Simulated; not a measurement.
# NiTe2 monolayer (2H): phonon inputs changed

Aim: a phonon run on NiTe2 monolayer (2H) at the usual settings, then tests of other inputs against it.

Calculated with an electronic-structure code; DFT PBEsol, scalar-relativistic, plane waves, PAW; PAW set soft_1.

## 1. The starting structure

The cell holds 3 atoms: 1 Ni and 2 Te. Cell: a = 3.627 Å, b = 3.627 Å, c = 31.000 Å, α = 90.0°, β = 90.0°, γ = 120.0°. It derives from NiTe2. Vacuum lies along c.

## 2. Zone-centre response

The cell comes from relaxations at this level that are not shown. The zone centre comes first: it holds the modes that light can see, as far as symmetry allows. No field response is asked, since the mesh shows no gap.

Input file input.yaml:

```yaml
crystal:
  lattice:
    - [3.6267377545, 0.0, 0.0]
    - [-1.8133688772, 3.1408470283, 0.0]
    - [0.0, 0.0, 31.0]
  atoms:
    - { symbol: Ni, position: [0.3333333333, 0.6666666667, 0.3225806452] }
    - { symbol: Te, position: [0.6666666667, 0.3333333333, 0.3698891835] }
    - { symbol: Te, position: [0.6666666667, 0.3333333333, 0.2752721069] }
  periodic: [true, true, false]
kpoints:
  mp_grid: { grid: [18, 18, 1] }
hamiltonian:
  xc: pbesol
  pseudopotentials: { kind: paw, paw: { folder: soft_1 }, xc_functional: pbe }
scf:
  occupations: { method: methfessel_paxton, width: 0.2 }
output:
  eigenvalues: true
phonons:
  method: dfpt
```

Run with:

```sh
dft run input.yaml --threads 4 --pin off --max-ram 16384MiB --backend cpu --events-out ev --progress --plain --runs-dir out
```

Numbers of over 12 decimals in the logs are rounded to 6 here.

The program printed:

```text
Warning: crystal.symmetry: narrowed to the stabiliser of the run's FFT grids — unitary ops 12 → 6. A phonons.method: dfpt run fills in the rows of the dynamical matrix that it does not solve by its symmetry operations, which is exact only for operations that map its FFT grids onto themselves: filled in by any other, the frequencies could depend on the order in which like atoms are typed, or, by more than the grids' own error, on where the crystal sits among the grids' points. Excluded: 6 operations. The run can therefore solve more perturbations, solve them on more k-points, or both, and cost more. [rest of the remark cut]
Engine: dft, aarch64-unknown-linux-gnu
Pseudopotentials: kind: paw
Pseudopotential: Ni, paw, valence charge 18, recommended cutoff 420 eV (normal), soft_1/Ni.paw
Pseudopotential: Te, paw, valence charge 16, recommended cutoff 420 eV (normal), soft_1/Te.paw
Functional definition: PBEsol
  exchange = pbesol_x
  correlation = pbesol_c
Crystal: 3 atoms, lattice volume = 353.122 Å³
Basis set: ecut = 420 eV, 6775 PW (Γ), exchange–correlation on 50×50×432 points (8 copies of the dense FFT grid, shifted against one another)
Bands: 30, of which v1, the nominal top of the filled ones, is band 25 counted from 1 (24 counted from 0)
Symmetry: 12 space group operations
k-points: 91 of 324 (irreducible under 2 space group operations, time reversal used)
Non-local potential: Ni, projectors of the file, l = 0: 3, l = 1: 2, l = 2: 3, l = 3: 1
Non-local potential: Te, projectors of the file, l = 0: 2, l = 1: 2, l = 2: 2, l = 3: 1
PAW form: soft (Blöchl's): semilocal exchange-correlation on the pseudo side does not see the compensation charge
PAW frozen core: Ni, regenerated for the run's functional, and the local potential with it (the file was generated under x = pbe(κ = 0.804, μ = 0.219515), c = pbe(β = 0.066725))
PAW frozen core: Te, regenerated for the run's functional, and the local potential with it (the file was generated under x = pbe(κ = 0.804, μ = 0.219515), c = pbe(β = 0.066725))
PAW one-centre angular grid: Ni, 590 points (default); XC on 64 Gauss nodes
PAW one-centre angular grid: Te, 590 points (default); XC on 64 Gauss nodes
Initial density: superposition of atomic densities (neutral atoms: chi_scale 0, normalization atom)
Initial wavefunctions: pseudopotential atomic-orbital guess
Functional: x = pbesol(κ = 0.804, μ = 0.123457), c = pbesol(β = 0.046)
SCF iter   1: F=—  HF=-19610.765769 eV  |F-HF|=—  |Δ(HF+E_count)|=         —  Δρ=6.40e-2  dr2=1.80e1  ethr=3.10e-3  ⟨swp⟩=16.3  Hψ=20102  notcnv=0
preconditioner: auto → LDOS  [metal: Δε(μ)=0.126 eV  Ē_g=8.890 eV  σ=0.200 eV  W_gap=0.50  n_scr=18 (ndim 8)  ℏωp=9.3 eV  f_vac=0.768  D(μ)=1.37/eV (n_scr^D=8)  β→1.0]
SCF iter   2: F=—  HF=-19613.458276 eV  |F-HF|=—  |Δ(HF+E_count)|=    2.69e0  S|Δr|=    0.00e0  Δρ=1.63e-1  dr2=7.31e1  ethr=3.10e-3  ⟨swp⟩=5.5  Hψ=8660  notcnv=0  defer=24  recentre
SCF iter   3: F=—  HF=-19609.136870 eV  |F-HF|=—  |Δ(HF+E_count)|=    4.32e0  S|Δr|=    0.00e0  Δρ=4.52e-2  dr2=7.35e0  ethr=3.10e-3  ⟨swp⟩=5.2  Hψ=8344  notcnv=0
SCF iter   4: F=—  HF=-19608.316043 eV  |F-HF|=—  |Δ(HF+E_count)|=   8.21e-1  S|Δr|=    0.00e0  Δρ=2.32e-3  dr2=3.81e-2  ethr=3.10e-3  ⟨swp⟩=3.5  Hψ=5629  notcnv=0  defer=20
SCF iter   5: F=—  HF=-19608.321923 eV  |F-HF|=—  |Δ(HF+E_count)|=   5.88e-3  S|Δr|=    0.00e0  Δρ=4.07e-3  dr2=7.82e-2  ethr=7.63e-5  ⟨swp⟩=3.1  Hψ=5782  notcnv=0  defer=10
SCF iter   6: F=—  HF=-19608.316255 eV  |F-HF|=—  |Δ(HF+E_count)|=   5.67e-3  S|Δr|=    0.00e0  Δρ=7.92e-4  dr2=4.67e-3  ethr=7.63e-5  ⟨swp⟩=2.7  Hψ=3959  notcnv=0  defer=10
SCF iter   7: F=—  HF=-19608.316300 eV  |F-HF|=—  |Δ(HF+E_count)|=   4.46e-5  S|Δr|=    0.00e0  Δρ=2.40e-4  dr2=1.87e-4  ethr=9.34e-6  ⟨swp⟩=3.0  Hψ=4703  notcnv=0  defer=10
SCF iter   8: F=—  HF=-19608.316278 eV  |F-HF|=—  |Δ(HF+E_count)|=   2.19e-5  S|Δr|=    0.00e0  Δρ=1.35e-4  dr2=9.26e-5  ethr=3.73e-7  ⟨swp⟩=3.2  Hψ=5365  notcnv=0  defer=10
SCF iter   9: F=—  HF=-19608.316275 eV  |F-HF|=—  |Δ(HF+E_count)|=   2.90e-6  S|Δr|=    0.00e0  Δρ=1.13e-4  dr2=5.68e-5  ethr=1.85e-7  ⟨swp⟩=1.4  Hψ=2971  notcnv=0  defer=10
SCF iter  10: F=—  HF=-19608.316266 eV  |F-HF|=—  |Δ(HF+E_count)|=   8.96e-6  S|Δr|=    0.00e0  Δρ=6.78e-5  dr2=1.91e-5  ethr=1.14e-7  ⟨swp⟩=1.6  Hψ=3035  notcnv=0  defer=10
SCF iter  11: F=—  HF=-19608.316275 eV  |F-HF|=—  |Δ(HF+E_count)|=   9.53e-6  S|Δr|=    0.00e0  Δρ=8.09e-6  dr2=2.50e-7  ethr=3.82e-8  ⟨swp⟩=2.1  Hψ=3487  notcnv=0  defer=10
SCF iter  12: F=—  HF=-19608.316319 eV  |F-HF|=—  |Δ(HF+E_count)|=   4.31e-5  S|Δr|=    0.00e0  Δρ=1.14e-6  dr2=5.22e-9  ethr=4.99e-10  ⟨swp⟩=3.2  Hψ=4950  notcnv=0  defer=11
SCF iter  13: F=—  HF=-19608.316319 eV  |F-HF|=—  |Δ(HF+E_count)|=   1.84e-8  S|Δr|=    0.00e0  Δρ=6.27e-7  dr2=1.51e-9  ethr=1.04e-11  ⟨swp⟩=3.7  Hψ=5975  notcnv=0  defer=11
SCF iter  14: F=—  HF=-19608.316319 eV  |F-HF|=—  |Δ(HF+E_count)|=   1.20e-9  S|Δr|=    0.00e0  Δρ=1.57e-7  dr2=1.59e-10  ethr=3.02e-12  ⟨swp⟩=4.0  Hψ=6158  notcnv=0  defer=11
SCF iter  15: F=-19608.316319 eV  HF=-19608.316319 eV  |F-HF|=1.64e-10  |Δ(HF+E_count)|=  5.35e-10  S|Δr|=    0.00e0  Δρ=4.36e-8  dr2=7.58e-12  ethr=1.00e-12  ⟨swp⟩=16.7  Hψ=24783  notcnv=0
SCF 1 converged in 15 iterations: F = -19608.316319 eV  dr2 = 7.58e-12
  greatest PAW one-centre occupation: 1.001 electrons in one spin orbital (limit 2), on the Ni atom at site 0 (counted from 0), in its partial waves of l = 1
DFPT response loops at Γ: preconditioner auto → none (partly filled bands, converged f_vac=0.772); β = 0.50; Broyden in place of MSR1
SCF converged after 15 iterations
Stability not checked: this state was not tested for a lower state beside it, because cold or Methfessel-Paxton smearing, or corrected tetrahedra, fill the levels in a way that the test cannot read (fill_not_monotonic; see scf.lower_state_search)
Free energy (F): -19608.316319 eV
Harris-Foulkes:  -19608.316319 eV  (|F-HF|=1.64e-10)
Internal energy: -19608.310238 eV  (E = F + TS)
E sigma→0 (E₀):  -19608.314798 eV
Entropy (-TS):   -0.006080 eV (-2.027 meV/atom)
Fermi energy:    -4.048567 eV
Step filling:    the computed levels leave a gap of 0.0300 eV = 0.2 smearing widths at the electron count; against every level under it full and every level over it empty, smearing changes F+E_penalty+E_count by -3.253 meV and its σ→0 estimate by -1.733 meV
--- Per-component energies (eV) ---
  E_band       = -1641.250653
  E_kinetic    = 688.569562
  E_local      = -131634.803636  (includes V_loc(G=0)·N_el)
  E_nonlocal   = 21.744520
  E_hartree    = 65512.646750
  E_xc         = -355.860642
  E_vxc        = -349.979415  (∫ρ·V_xc dr)
  E_paw        = -10810.744652  (= ΣΔE_a)
  E_vpaw       = -1392.076311  (= ΣTr[D̂ρ^β])
  E_aug_tail   = 0.001101  (compensation charges beyond the density's cutoff)
  E_ewald      = 56969.189846
  E_core_change = 0.946912  (= ΣΔE_core)
  E_smearing   = -0.006080  (= −TS)
  E_closure    = 0.000000  (closes the sum)
  Σ components = -19608.316319   (vs F -19608.316319, Δ=0.00e0)
--- Band table (eV; the first three rows and the last of 91) ---
  k-point 0: bands = [... 21 lower, -5.9865, -5.3271, -2.8983, -2.8983, -2.2736, -2.2736, -0.6704 (-0.6717°), -0.2435, ... 1 higher]
  k-point 1: bands = [... 21 lower, -5.9962, -5.2738, -3.1960, -3.0031, -2.5321, -2.2979, -0.6133 (-0.6147°), -0.1928, ... 1 higher]
  k-point 2: bands = [... 21 lower, -6.0279, -5.1405, -3.8208, -3.2802, -3.1355, -2.3641, -0.4731 (-0.4745°), -0.0493, ... 1 higher]
  k-point 90: bands = [... 21 lower, -6.2946, -6.1800, -5.9126, -5.2022, -4.2238, -2.7259, -0.5931, 1.0329, ... 1 higher]
  ° read free of the cell's end (the report's vacuum.weakly_bound_levels)
--- Phonons (Γ-DFPT): 6 representative perturbations + reference, on 91 of 324 k-points (Σ response iterations 33) ---
  ASR residual: 9.084e-5 → 0.000e0 eV/Å²; symmetrization residual: 3.226e-5 eV/Å²
  The last average, over the group as it would stand without the narrowing to the FFT grids, took up to 6.390e-6 eV/Å² of the zone centre's force constants
  ASR residual per site (eV/Å²): 9.08e-5 2.24e-5 1.07e-5
  Γ frequencies (cm⁻¹): 0.00 0.00 0.00 92.79 92.79 145.35 186.19 202.36 202.36
  non-analytic LO–TO correction: not included (Born effective charges unavailable; polar crystals: no LO–TO splitting at Γ)
```

The job ended after 4.7 min (4 threads of Arm Neoverse V1, shared host; peak memory 3 GiB).

In the SCF lines HF is the Harris–Foulkes energy and dr2 the Hartree energy of the density residual, in eV; the loop may stop once dr2 is under the threshold and the program's other checks hold. Hψ counts applications of the Hamiltonian.

This run has no spin polarisation, although Ni can carry a moment.

This step gave:

```yaml
gap_on_the_k_mesh: 0 eV
sum_rule_residual_before_enforcement: 9.08e-5 eV/Å²
point_group: -6m2
area_per_atom: 3.797 Å²
highest_optical_mode_at_the_zone_centre_no_lo_to_term: 202.4 cm⁻¹
lowest_optical_zone_centre_mode: 92.79 cm⁻¹
```

Patterns of degenerate modes are one choice out of their space. The modes at Γ (shares of kinetic energy by element, %):

```csv
mode,frequency (cm⁻¹),symmetry,Ni %,Te %
1,0.0,acoustic,19,81
2,0.0,acoustic,19,81
3,0.0,acoustic,19,81
4,92.8,E'',0,100
5,92.8,E'',0,100
6,145.3,A1',0,100
7,186.2,A2'',81,19
8,202.4,E',81,19
9,202.4,E',81,19
```

Displacements in mode 5 (92.8 cm⁻¹), the largest set to 1:
```
Ni1  0.00  0.00  0.00
Te2  1.00  0.47  0.00
Te3 -1.00 -0.47  0.00
```

Displacements in mode 8 (202.4 cm⁻¹), the largest set to 1:
```
Ni1  0.00  1.00  0.00
Te2  0.00 -0.23  0.00
Te3  0.00 -0.23  0.00
```

Before it was imposed, the acoustic sum rule was missed by 9.1e-5 eV/Å². Small misses are needed for a sound result but don't prove that mesh and cutoff are converged. The lowest optical mode is real, 92.8 cm⁻¹.

## 3. Phonons on a q mesh

Stability and thermal properties need the whole zone. Linear response on a 4×4×1 q mesh gives force constants as far as a supercell of that size would.

Edit input.yaml of step 2 so:

```diff
@@ -11,3 +11,3 @@
 kpoints:
-  mp_grid: { grid: [18, 18, 1] }
+  mp_grid: { grid: [20, 20, 1] }
 hamiltonian:
@@ -21 +21,10 @@
   method: dfpt
+  qmesh: [4, 4, 1]
+  temperatures: { t_max: 1000, t_step: 50 }
+  qpath:
+    path:
+      - [0.0, 0.0, 0.0]
+      - [0.5, 0.0, 0.0]
+      - [0.33333333, 0.33333333, 0.0]
+      - [0.0, 0.0, 0.0]
+    npoints: 10
```

The program printed:

```text
[...]
Crystal: 3 atoms, lattice volume = 353.122 Å³
Basis set: ecut = 420 eV, 6775 PW (Γ), exchange–correlation on 50×50×432 points (8 copies of the dense FFT grid, shifted against one another)
Bands: 30, of which v1, the nominal top of the filled ones, is band 25 counted from 1 (24 counted from 0)
Symmetry: 12 space group operations
k-points: 44 of 400 (irreducible under 6 space group operations, time reversal used)
[...]
SCF iter   1: F=—  HF=-19610.768360 eV  |F-HF|=—  |Δ(HF+E_count)|=         —  Δρ=6.40e-2  dr2=1.79e1  ethr=3.10e-3  ⟨swp⟩=15.9  Hψ=9604  notcnv=0
[...]
SCF iter   2: F=—  HF=-19619.351332 eV  |F-HF|=—  |Δ(HF+E_count)|=    8.58e0  S|Δr|=    0.00e0  Δρ=2.35e-1  dr2=1.63e2  ethr=3.10e-3  ⟨swp⟩=15.3  Hψ=15812  notcnv=0  recentre
automatic band count: the SCF goes on with 35 bands, as 30 were too few: they end inside the smearing window of the response
SCF iter   3: F=—  HF=-19609.140582 eV  |F-HF|=—  |Δ(HF+E_count)|=    1.02e1  S|Δr|=    0.00e0  Δρ=4.30e-2  dr2=7.17e0  ethr=3.10e-3  ⟨swp⟩=6.3  Hψ=5001  notcnv=0  defer=107
[...]
SCF iter  14: F=-19608.318615 eV  HF=-19608.318615 eV  |F-HF|=3.64e-11  |Δ(HF+E_count)|=  4.37e-11  S|Δr|=    0.00e0  Δρ=3.97e-8  dr2=5.77e-12  ethr=1.00e-12  ⟨swp⟩=25.3  Hψ=15810  notcnv=0
SCF 1 converged in 14 iterations: F = -19608.318615 eV  dr2 = 5.77e-12
[...]
phonons: the bands overlap, so this run is a metal and interpolates without the dipole-dipole term. If the crystal is really an insulator or semiconductor, its LO-TO splitting is missing
NSCF: frozen V_eff on 44 k-points
[...]
DFPT response loops at q = (0, 0, 0) (fractional): preconditioner auto → none (partly filled bands, converged f_vac=0.772); β = 0.50; Broyden in place of MSR1
[...]
SCF converged after 14 iterations
[...]
Free energy (F): -19608.318615 eV
[...]
Internal energy: -19608.319553 eV  (E = F + TS)
E sigma→0 (E₀):  -19608.318849 eV
Entropy (-TS):   0.000938 eV (0.313 meV/atom)
Fermi energy:    -4.050124 eV
[...]
--- Band table (eV; the first three rows and the last of 44) ---
  k-point 0: bands = [... 21 lower, -5.9813, -5.3243, -2.8945, -2.8945, -2.2701, -2.2701, -0.6688 (-0.6701°), -0.2423 (-0.2554°), ... 6 higher]
  k-point 1: bands = [... 21 lower, -5.9891, -5.2808, -3.1406, -2.9799, -2.4822, -2.2898, -0.6218 (-0.6231°), -0.2011 (-0.2145°), ... 6 higher]
  k-point 2: bands = [... 21 lower, -6.0143, -5.1676, -3.6844, -3.2108, -2.9986, -2.3446, -0.5051 (-0.5065°), -0.0838 (-0.0974°), ... 6 higher]
  k-point 43: bands = [... 21 lower, -6.4215, -6.1933, -6.0967, -5.1353, -4.5670, -2.3843, -0.5414, -0.0748, ... 6 higher]
  ° read free of the cell's end (the report's vacuum.weakly_bound_levels)
--- Phonons (Γ-DFPT): 6 representative perturbations + reference (Σ response iterations 29) ---
  ASR residual: 3.853e-5 → 0.000e0 eV/Å²; symmetrization residual: 2.422e-5 eV/Å²
[...]
ASR residual per site (eV/Å²): 2.17e-5 3.85e-5 2.15e-5
  Γ frequencies (cm⁻¹): 0.00 0.00 0.00 92.95 92.95 153.36 186.19 204.53 204.53
--- Phonons (arbitrary-q DFPT): 4 irreducible q on the 4×4×1 mesh ---
  q = [0.0000, 0.0000, 0.0000] (star 1, of the zone-centre solve; hermiticity 6.60e-6, symmetrization 2.83e-10, taken by the last average 2.13e-7): -0.00 -0.00 0.00 92.95 92.95 153.36 186.19 204.53 204.53
  q = [0.0000, 0.2500, 0.0000] (star 6, 9 solved perturbations on 210 of 400 k-point pairs; hermiticity 8.25e-6, symmetrization 4.93e-10, taken by the last average 1.67e-6): 31.00 44.65 63.48 91.24 107.14 134.52 191.93 197.24 201.24
[...]
q = [0.2500, 0.2500, 0.0000] (star 6, 6 solved perturbations in 1830 linear systems a pass and spin channel, the states on 400 of 400 k-point pairs; hermiticity 7.58e-6, symmetrization 5.56e-10, taken by the last average 2.37e-6): 53.56 65.56 83.61 95.53 112.97 120.62 189.64 195.54 219.83
  sum rule: each row above includes the acoustic sum rule's correction from the zone centre's row sums; it moved no ω² by more than (0.32 cm⁻¹)²
  mesh force constants: q→R imaginary residual 3.61e-18; ASR residual 3.853e-5 → 0.000e0 eV/Å²; symmetrization residual 6.217e-15 eV/Å²
  interpolated dispersion: 31 rows × 9 modes
  density of states and harmonic sums: on the 20×20×1 q-mesh, interpolated from the force constants of a 4×4×1 supercell (no non-analytic term)
  largest difference from the sums on the solved wave vectors: F 6.60e-2 eV, S 8.15e-5 and C_V 1.55e-5 eV/K
  zero-point energy: 0.068258 eV/cell   skipped modes (ω ≤ 0): 3   left out of the sums: 8.33e-4 of the cell's modes: C_V's classical limit lies that fraction below 3 k_B per atom; for a crystal, a wire or a layer, F and S can be off by more, and a phonons.interpolated_qmesh denser along its periods is the remedy for the sampling
```

Elapsed: 33 min, on 4 threads; peak memory 9 GiB; 2.1 h of CPU time.

Numbers from this step:

| Item | Value |
| --- | --- |
| sum-rule residual before enforcement | 3.85e-5 eV/Å² |
| lowest frequency on the path | 0 cm⁻¹ |
| highest frequency on the path or at a solved wavevector | 221 cm⁻¹ |
| mean frequency | 122.5 cm⁻¹ |
| highest optical mode at the zone centre (no LO-TO term) | 204.5 cm⁻¹ |
| lowest optical zone-centre mode | 92.95 cm⁻¹ |
| lowest mode on the q mesh (acoustic modes at Γ apart) | 31 cm⁻¹ |
| zero-point energy per atom | 22.75 meV |
| heat capacity at 300 K | 24.06 J/(mol atoms K) |
| vibrational entropy at 300 K | 42.72 J/(mol atoms K) |
| edges of the widest gap between branches, on path and mesh | 153.4, 186.2 cm⁻¹ |

Frequencies (cm⁻¹) solved at each irreducible wavevector; negative means imaginary. Frequencies by wavevector, by row:

```csv
q in reciprocal lattice units,star,mode 1,mode 2,mode 3,mode 4,mode 5,mode 6,mode 7,mode 8,mode 9
0 0 0,1,0,0,0,93,93,153.4,186.2,204.5,204.5
0 0.25 0,6,31,44.6,63.5,91.2,107.1,134.5,191.9,197.2,201.2
0 -0.5 0,3,52.1,75.1,81.3,101.2,110,114.2,196.4,200.9,220.8
0.25 0.25 0,6,53.6,65.6,83.6,95.5,113,120.6,189.6,195.5,219.8
```

Symmetry leaves 4 wavevectors to solve. The lowest mode among them, the acoustic zeros apart, lies at q = (0, 0.25, 0) and is real, 31.0 cm⁻¹.

(Part 1 of 2 ends here.)

[Logs are printed without paths, hosts, clocks, repeated set-up lines and the standing remarks that a program may print on its own settings, such as how far it seeks lower states.]

[Hosts, paths, dates, database ids (printed as entryN), source tags and the programs' standing remarks are cut or masked in the printed files.]
